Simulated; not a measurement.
# WS2/WSe2 (heterobilayer): band gap by G0W0 on PBE, part 2 of 2

Aim: the quasiparticle gap of WS2/WSe2 (heterobilayer), starting from PBE.

PBE, then G0W0 on it, plane waves, PAW. Known limits of the many-body steps: not at the basis limit; coarse mesh for a sheet; no spin-orbit coupling.

So far. Step 3 (Bands along the symmetry lines): The gap is direct, at (0.333, 0.333, 0.000).

### 4. One-shot GW

G0W0 replaces the xc potential by the self-energy, built once from these orbitals. Only a window of levels is corrected, while the sums run over the empty bands that the input names.

This step: G0W0 on PBE, plane waves, PAW.

The input, input.yaml:

```yaml
crystal:
  lattice:
    - [3.2169147064, 0.0, 0.0]
    - [-1.6084573532, 2.7859298575, 0.0]
    - [0.0, 0.0, 42.2]
  atoms:
    - { symbol: W, position: [0.3333333333, 0.6666666667, 0.4241976863] }
    - { symbol: S, position: [0.6666666667, 0.3333333333, 0.4610237451] }
    - { symbol: S, position: [0.6666666667, 0.3333333333, 0.3873417235] }
    - { symbol: W, position: [0.6666666667, 0.3333333333, 0.5721340865] }
    - { symbol: Se, position: [0.3333333333, 0.6666666667, 0.6126582765] }
    - { symbol: Se, position: [0.3333333333, 0.6666666667, 0.5316312001] }
  periodic: [true, true, false]
kpoints:
  mp_grid: { grid: [9, 9, 1] }
hamiltonian:
  xc: pbe
scf:
  occupations: { method: fixed }
  convergence: { dr2_threshold: 1.0e-10 }
gw:
  n_empty_bands: 733
  ecut_chi: 90.0
  qp_bands: [v2, c2]
  qp_kpoints: band_edges
  screening: { model: contour_deformation }
```

Launch:

```
> dft run input.yaml --threads 3 --pin off --max-ram 92160MiB --backend cuda --events-out ev --progress --plain --runs-dir out --devices 1 --max-vram 13GiB  # rebuilt from the run's record
```

Numbers of over 12 decimals in the logs are rounded to 6 here.

Log:

```text
GPUs: using 1 of 1 available (devices: 1).
[...]
GPU FFT provider: cuFFT
GPU libraries: cuBLAS 13.8.2, cuFFT 12.4.0, cuSOLVER 12.3.4
Crystal: 6 atoms, lattice volume = 378.201 Å³
Basis set: ecut = 420 eV, 7521 PW (Γ)
Bands: 44, of which v1, the nominal top of the filled ones, is band 36 counted from 1 (35 counted from 0)
Symmetry: 6 space group operations
[...]
k-points: 12 of 81 (time reversal used)
[...]
GPU buffer pool allocated for 165888 grid points (all kernels)
[...]
SCF iter   1: F=—  HF=-33515.924064 eV  |F-HF|=—  |Δ(HF+E_count)|=         —  Δρ=2.84e-3  dr2=7.32e-2  ethr=1.77e-3  ⟨swp⟩=7.2  Hψ=2444  notcnv=0  defer=68
[...]
SCF iter  14: F=-33515.933293 eV  HF=-33515.933293 eV  |F-HF|=2.62e-10  |Δ(HF+E_count)|=  2.04e-10  Δρ=6.24e-8  dr2=1.61e-11  ethr=1.00e-12  ⟨swp⟩=18.2  Hψ=2895  notcnv=0
SCF 1 converged in 14 iterations: F = -33515.933293 eV  dr2 = 1.61e-11
[...]
the band table was solved once the SCF had ended and its energy, with any forces and stress, was formed, with the checks that follow a solve (2949 applications of the Hamiltonian). They found nothing against the state; the energy, forces and stress were not computed again (output.eigenvalues in the input reference)
[...]
WARN: eigensolver did not converge (k=7): 2 band(s) unlocked after 6 eigensolves, warm-restarted (20 sweeps on the last) at ethr=1.60e-11 eV (storage-precision floor; scheduled 1.00e-12 eV) (lowest unlocked band 772, counted from 0; max residual 1.06e-4 eV among the unlocked bands, 1.06e-4 eV over every band; other slots of this pass that fall short are told together in one closing line; warning suppressed until the next SCF loop or pass starts)
G₀W₀ screening: q 1/12
[... further progress lines ...]
[...]
SCF converged after 14 iterations
Free energy (F): -33515.933293 eV
[...]
Internal energy: -33515.933293 eV  (E = F + TS)
E sigma→0 (E₀):  -33515.933293 eV
Fermi energy:    -5.039701 eV
[...]
--- Band table (eV; the first three rows and the last of 12) ---
  k-point 0: bands = [... 32 lower, -5.9983, -5.9983, -5.8498, -5.1051, -2.9252, -2.9252, -2.7344, -2.7344, ... 4 higher]
  k-point 1: bands = [... 32 lower, -6.3258, -6.1219, -5.8713, -5.3741, -3.0616, -2.9994, -2.9057, -2.5726, ... 4 higher]
  k-point 2: bands = [... 32 lower, -6.6334, -6.4861, -6.3230, -5.9880, -3.4395, -3.1906, -3.0309, -2.6938, ... 4 higher]
  k-point 11: bands = [... 32 lower, -7.9144, -7.5713, -5.7541, -5.0397, -4.0613, -3.0608, -2.7248, -2.0418, ... 4 higher]
--- G₀W₀: contour deformation, 7 samples at zero and on the imaginary axis and 2 off it, 81 q-points, 733 empty bands' worth ---
  eigenvalues of the whole cell's RPA ε∞ on this k-mesh (on a slab, of 1 + 4πα/V) = 1.2499, 5.0078, 5.0078; static W/v taken at q = 0 is 0.372448
  band pass: the eigensolver left bands unlocked in 1 slot; of largest residual, k=7: 1 band unlocked, the lowest band 773 (counted from 1), max residual 4.14e-5 eV over all its bands; `*` marks the rows of those k-points, and any row can be off: every row's sums read bands of every k-point
  bands read: the sum over 769 bands ends inside a degenerate multiplet in 1 slot, whose members it reads at an even weight; the widest, k=0: bands 769 to 770 (counted from 1) at 1/2 each
  gw.qp_kpoints: band_edges: 9 of 12 stored k-points solved, in 1 pass; an edge of the gap read off the rows below is read off those points alone
    valence top: of the k-points left out ik 7 came nearest to being solved in a further pass, in band 36 (counted from 1, as in the quasiparticle table): it holds the edge there only if its correction is more favourable than any solved in that band by at least 0.598 eV; those differ by 0.204 eV
    conduction bottom: of the k-points left out ik 5 came nearest to being solved in a further pass, in band 37 (counted from 1, as in the quasiparticle table): it holds the edge there only if its correction is more favourable than any solved in that band by at least 0.513 eV; those differ by 0.179 eV
    ik  band        ε_KS         Σx   Σc(E_QP)       V_xc       Z   E_QP_lin       E_QP  E_QP is
     0    35     -5.8498   -18.1655     0.9498   -16.9313  0.7379    -6.1358    -6.1341  root
     0    36     -5.1051   -19.0748     0.6058   -18.2624  0.7450    -5.3123    -5.3117  root
     0    37     -2.9252   -13.6498    -4.0648   -18.2529  0.7416    -2.3795    -2.3869  root
     0    38     -2.9252   -13.6498    -4.0648   -18.2529  0.7416    -2.3795    -2.3869  root
     1    35     -5.8713   -18.4479     0.9831   -17.1874  0.7381    -6.1503    -6.1487  root
     1    36     -5.3741   -19.0754     0.7697   -18.0852  0.7440    -5.5953    -5.5945  root
     1    37     -3.0616   -13.3896    -3.9307   -17.8005  0.7380    -2.5756    -2.5814  root
     1    38     -2.9994   -13.7756    -4.0186   -18.2855  0.7418    -2.5021    -2.5081  root
     3    35     -6.3848   -18.5179     1.3623   -16.8656  0.7302    -6.6768    -6.6749  root
     3    36     -5.9782   -18.9807     1.5709   -17.0390  0.7470    -6.3519    -6.3489  root
     3    37     -3.2471   -15.2931    -4.1434   -19.9318  0.7308    -2.7455    -2.7518  root
     3    38     -3.2050   -13.8638    -3.9930   -18.2623  0.7388    -2.7954    -2.7995  root
     4    35     -6.2028   -17.9543     1.4104   -16.1747  0.7426    -6.5760    -6.5720  root
     4    36     -5.7375   -18.3809     1.5622   -16.4079  0.7538    -6.1519    -6.1484  root
     4    37     -3.0652   -16.3444    -4.4736   -21.3411  0.7245    -2.5341    -2.5421  root
     4    38     -2.6814   -15.2686    -4.5362   -20.2665  0.7179    -2.2120    -2.2197  root
     6    35     -6.5146   -18.6726     1.7606   -16.4950  0.7430    -6.9357    -6.9316  root
     6    36     -5.8445   -19.3288     1.2018   -17.8594  0.7388    -6.1137    -6.1121  root
     6    37     -3.7112   -13.4003    -3.6136   -17.3899  0.7486    -3.3324    -3.3352  root
     6    38     -3.2772   -13.8379    -3.8041   -18.0473  0.7437    -2.8683    -2.8719  root
     8    35     -6.3265   -18.4536     1.1328   -17.0292  0.7402    -6.6198    -6.6181  root
     8    36     -5.5006   -18.0953     1.0647   -16.7001  0.7488    -5.8331    -5.8310  root
     8    37     -3.1275   -16.3391    -4.2813   -21.1164  0.7247    -2.6247    -2.6316  root
     8    38     -2.5121   -15.5007    -4.5930   -20.5502  0.7175    -2.0485    -2.0557  root
     9    35     -6.4888   -19.2503     1.1426   -17.8715  0.7331    -6.7262    -6.7250  root
     9    36     -5.6557   -18.8273     0.9952   -17.5751  0.7397    -5.9140    -5.9127  root
     9    37     -3.5758   -13.5684    -3.6211   -17.5485  0.7484    -3.2142    -3.2168  root
     9    38     -3.0371   -13.7857    -3.7645   -17.9295  0.7428    -2.6542    -2.6577  root
    10    35     -6.1278   -18.7443     0.7405   -17.7827  0.7399    -6.3498    -6.3489  root
    10    36     -5.3579   -18.3086     0.7097   -17.3463  0.7441    -5.6116    -5.6105  root
    10    37     -3.5195   -15.8434    -3.8154   -20.1096  0.7343    -3.0640    -3.0688  root
    10    38     -2.8146   -15.0416    -3.9294   -19.3635  0.7377    -2.4183    -2.4221  root
    11    35     -5.7541   -18.7446     0.3914   -18.1608  0.7428    -5.9471    -5.9465  root
    11    36     -5.0397   -18.3564     0.4444   -17.6855  0.7454    -5.2670    -5.2662  root
    11    37     -4.0613   -15.7870    -3.4910   -19.7193  0.7422    -3.6163    -3.6200  root
    11    38     -3.0608   -15.7576    -3.8050   -19.9776  0.7395    -2.6421    -2.6458  root
```

Elapsed: 1.8 min, on 1 × NVIDIA H100 80GB HBM3 (shared by 6 runs) with 3 threads of AMD EPYC 7R13 (Zen 3), shared host; peak memory 3.7 GiB; 2.8 min of CPU time.

This step gave:

```
bands summed                                 : 769
plane waves in the screening matrix          : 791
q-points in the mesh                         : 81
G0W0 gap on the mesh                         : 1.646 eV
k of the valence top                         : 0.3333, 0.3333, 0
k of the conduction bottom                   : 0.3333, 0.3333, 0
starting gap on the mesh                     : 0.9784 eV
Z at the valence top                         : 0.7454
Z at the conduction bottom                   : 0.7422
least direct G0W0 gap on the computed points : 1.646 eV
```

The gap on the mesh goes from 0.98 eV to 1.65 eV, a correction of +0.67 eV. Between the two edge states, bare exchange in place of the xc potential would open the gap by 4.60 eV, and correlation takes back 3.94 eV.

Limits: finite bands, cutoff and mesh; coarse mesh for a sheet; no spin-orbit coupling. v1 is the top filled band, c1 the lowest empty one. The levels before and after the correction (eV, zero at the valence-band top of each column):

|  | conduction bottom | valence top |
| --- | --- | --- |
| Kohn-Sham | 0.98 | 0.00 |
| G0W0 | 1.65 | 0.00 |

|  | level | occupation | energy (eV) |
| --- | --- | --- | --- |
| Kohn-Sham | (0.333 0.333 0) v2 | 2 | -0.714 |
| Kohn-Sham | (0.333 0.333 0) v1 | 2 | 0.000 |
| Kohn-Sham | (0.333 0.333 0) c1 | 0 | 0.978 |
| Kohn-Sham | (0.333 0.333 0) c2 | 0 | 1.979 |
| G0W0 | (0.333 0.333 0) v2 | 2 | -0.680 |
| G0W0 | (0.333 0.333 0) v1 | 2 | 0.000 |
| G0W0 | (0.333 0.333 0) c1 | 0 | 1.646 |
| G0W0 | (0.333 0.333 0) c2 | 0 | 2.620 |

The parts of the quasiparticle energy at the two band edges (eV; QP = start + Σx + Σc − Vxc):

| run | edge | start | Σx | Σc | Vxc | Z | QP |
| --- | --- | --- | --- | --- | --- | --- | --- |
| G0W0 | valence top | -5.04 | -18.36 | 0.44 | -17.69 | 0.75 | -5.27 |
| G0W0 | conduction bottom | -4.06 | -15.79 | -3.49 | -19.72 | 0.74 | -3.62 |

### 5. What spin-orbit coupling does to the gap

Spin-orbit coupling can split or shift the edges; a non-collinear run measures by how much.

This step: DFT, PBE with spin-orbit coupling, plane waves, PAW.

input.yaml, the sections that differ from step 4:

```yaml
kpoints:
  mp_grid: { grid: [9, 9, 1] }
  band_path:
    path: [[0.0, 0.0, 0.0], [0.5, 0.0, 0.0], [0.3333333333, 0.3333333333, 0.0]]
    npoints: 1
scf:
  occupations: { method: fermi_dirac, width: 0.02 }
  n_extra_bands: 12
magnetization:
  noncollinear: true
  spin_orbit: true
output:
  eigenvalues: true
  forces: true
  stress: true
  write_density: true
  write_potential: true
  elf: true
  volumetric_format: npy
# crystal, hamiltonian: as in step 4
# gw: removed
```

Log:

```text
[...]
GPUs: using 1 of 1 available (devices: 1).
[...]
non-collinear run that drives no moment, with spin-orbit: no starting moment large enough to seed its density (crystal.atoms[].spin), no starting occupations that ask for one, no magnetisation constraint and no magnetic field, so the semilocal B_xc is pinned to zero
[...]
GPU FFT provider: cuFFT
GPU libraries: cuBLAS 13.8.2, cuFFT 12.4.0, cuSOLVER 12.3.4
Crystal: 6 atoms, lattice volume = 378.201 Å³
Basis set: ecut = 420 eV, 7521 PW (Γ), exchange–correlation on 48×48×576 points (8 copies of the dense FFT grid, shifted against one another)
Bands: 84, of which v1, the nominal top of the filled ones, is band 72 counted from 1 (71 counted from 0)
Symmetry: 6 space group operations + 6 with time reversal
[...]
k-points: 12 of 81 (time reversal used)
Projection manifold: j_resolved (fully-relativistic pseudo-atomic orbitals)
[...]
GPU buffer pool allocated for 165888 grid points (all kernels)
[...]
SCF iter   1: F=—  HF=-33566.141933 eV  |F-HF|=—  |Δ(HF+E_count)|=         —  Δρ=2.21e-2  dr2=2.58e0  dr2_m=0.00e0 (ungated)  ethr=3.10e-3  |M|=0.00e0 ∫|m|=0.00e0 μB  |m|>n=0.0e0 m-floor=0.0e0 τ_xc=0.0e0  β_m=0.30  ⟨swp⟩=11.2  Hψ=6442  notcnv=0
[...]
spin=Noncollinear: Resta preconditioning applied to the charge; magnetization (m_x, m_y, m_z) channels mix plain (no charge-response kernel on spin).
[...]
Absolute magnetization: 0.0000 μB (∫|m|)
  site 0: m = (+0.0000, +0.0000, +0.0000) μB, |m| = 0.0000 μB  (R = 1.00 Å)
  site 1: m = (+0.0000, +0.0000, +0.0000) μB, |m| = 0.0000 μB  (R = 1.00 Å)
  site 2: m = (+0.0000, +0.0000, +0.0000) μB, |m| = 0.0000 μB  (R = 1.00 Å)
  site 3: m = (+0.0000, +0.0000, +0.0000) μB, |m| = 0.0000 μB  (R = 1.04 Å)
  site 4: m = (+0.0000, +0.0000, +0.0000) μB, |m| = 0.0000 μB  (R = 1.04 Å)
  site 5: m = (+0.0000, +0.0000, +0.0000) μB, |m| = 0.0000 μB  (R = 1.04 Å)
Free energy (F): -33565.468412 eV
[...]
Internal energy: -33565.468412 eV  (E = F + TS)
E sigma→0 (E₀):  -33565.468412 eV
Fermi energy:    -4.456281 eV
[...]
--- Forces (eV/Å), atoms counted from 1 ---
  atom   1  W      0.00000000     0.00000000    -0.09032783
  atom   2  S      0.00000000    -0.00000000    -0.02381198
  atom   3  S     -0.00000000     0.00000000    -0.11070869
  atom   4  W     -0.00000000    -0.00000000     0.07494882
  atom   5  Se     0.00000000     0.00000000     0.13987761
  atom   6  Se     0.00000000     0.00000000     0.01000788
  max |Σ_I F_I| component: 1.42e-5 eV/Å
--- 2D stress c σ (N/m, compression-positive) ---
        4.242791       0.000000       0.000000
        0.000000       4.242791       0.000000
        0.000000       0.000000       0.000000
  P = ½ c Tr σ = 4.2428 N/m
--- Band table (eV; the first three rows and the last of 12) ---
  k-point 0: bands = [... 68 lower, -5.7400, -5.7400, -5.0563, -5.0563, -2.9949, -2.9949, -2.9490, -2.9490, ... 8 higher]
  k-point 1: bands = [... 68 lower, -5.8308, -5.7824, -5.3535, -5.3052, -3.1981, -3.1558, -2.9569, -2.9255, ... 8 higher]
  k-point 2: bands = [... 68 lower, -6.2977, -6.2900, -5.9255, -5.9229, -3.5005, -3.4860, -3.1811, -3.1679, ... 8 higher]
  k-point 11: bands = [... 68 lower, -5.9581, -5.5309, -5.2320, -4.8211, -4.0863, -4.0620, -3.1813, -3.0691, ... 8 higher]
[key lines of the parts left out:]
SCF converged after 12 iterations
Magnetization: |M| = 0.0000 μB,  M = (+0.0000, +0.0000, +0.0000) μB
```

Wall time 13 s (1 × NVIDIA H100 80GB HBM3 (shared by 6 runs) with 3 threads); peak memory 1.4 GiB; 16 s of CPU time.

This step gave:

| Quantity | Value |
| --- | --- |
| gap | 0.7348 eV |
| valence top at | K |
| conduction bottom at | K |
| least direct gap | 0.7348 eV |
| cell height | 42.2 Å |
| thickness between outer atoms | 9.508 Å |
| ionisation potential (top face) | 4.770 eV |
| electron affinity (top face) | 4.035 eV |

The gap stands −0.24 eV against PBE.

With spin-orbit coupling the PBE gap goes from 0.978 eV to 0.735 eV, a change of −0.244 eV, read at the same corners and edge points and on the mesh. Added to the G0W0 gap, 1.646 eV, it gives 1.403 eV.

### 6. What came out

```json
{
 "PBE gap": "0.98 eV, direct",
 "G0W0 gap on the mesh": "1.65 eV, from k = (0.333, 0.333, 0.000) to k = (0.333, 0.333, 0.000)",
 "with the spin-orbit change": "1.40 eV",
 "GW settings": "9×9×1 mesh, 733 empty bands, screening to 90 eV",
 "known limits": "not at the basis limit; coarse mesh for a sheet"
}
```

In words: The correction moves the gap on the mesh from 0.98 eV to 1.65 eV (+0.67 eV): the valence edge shifts by −0.23 eV and the conduction edge by +0.44 eV on the run's own scale; in a sheet such absolute shifts are far from their band limit. Z is 0.75 and 0.74 at the edges, as usual for well-defined quasiparticles. The GW step took 1.8 min, about 11 times the 9.9 s of the PBE step. The run is at finite bands, cutoff and mesh; with a second rung (339 bands and 50 eV gave 1.66 eV, 769 bands and 90 eV 1.65 eV), a line in one over the bands estimates the limit at 1.63 eV on this mesh. The mesh in the plane is coarse for a sheet; gap and any exciton binding can still move on denser ones.

[Paths, hosts, dates, memory and timing lines, banners, echoed tables and standing remarks are left out of the program output.]

[Logs are printed without paths, hosts, clocks, repeated set-up lines and the standing remarks that a program may print on its own settings, such as how far it seeks lower states.]

[Runs of the session that timed out or met a known fault of the program may be left out.]

[Cells called generated may have been cut or substituted from an entry of the Crystallography Open Database or the Materials Project.]

[Hosts, paths, dates, database ids (printed as entryN), source tags and the programs' standing remarks are cut or masked in the printed files.]
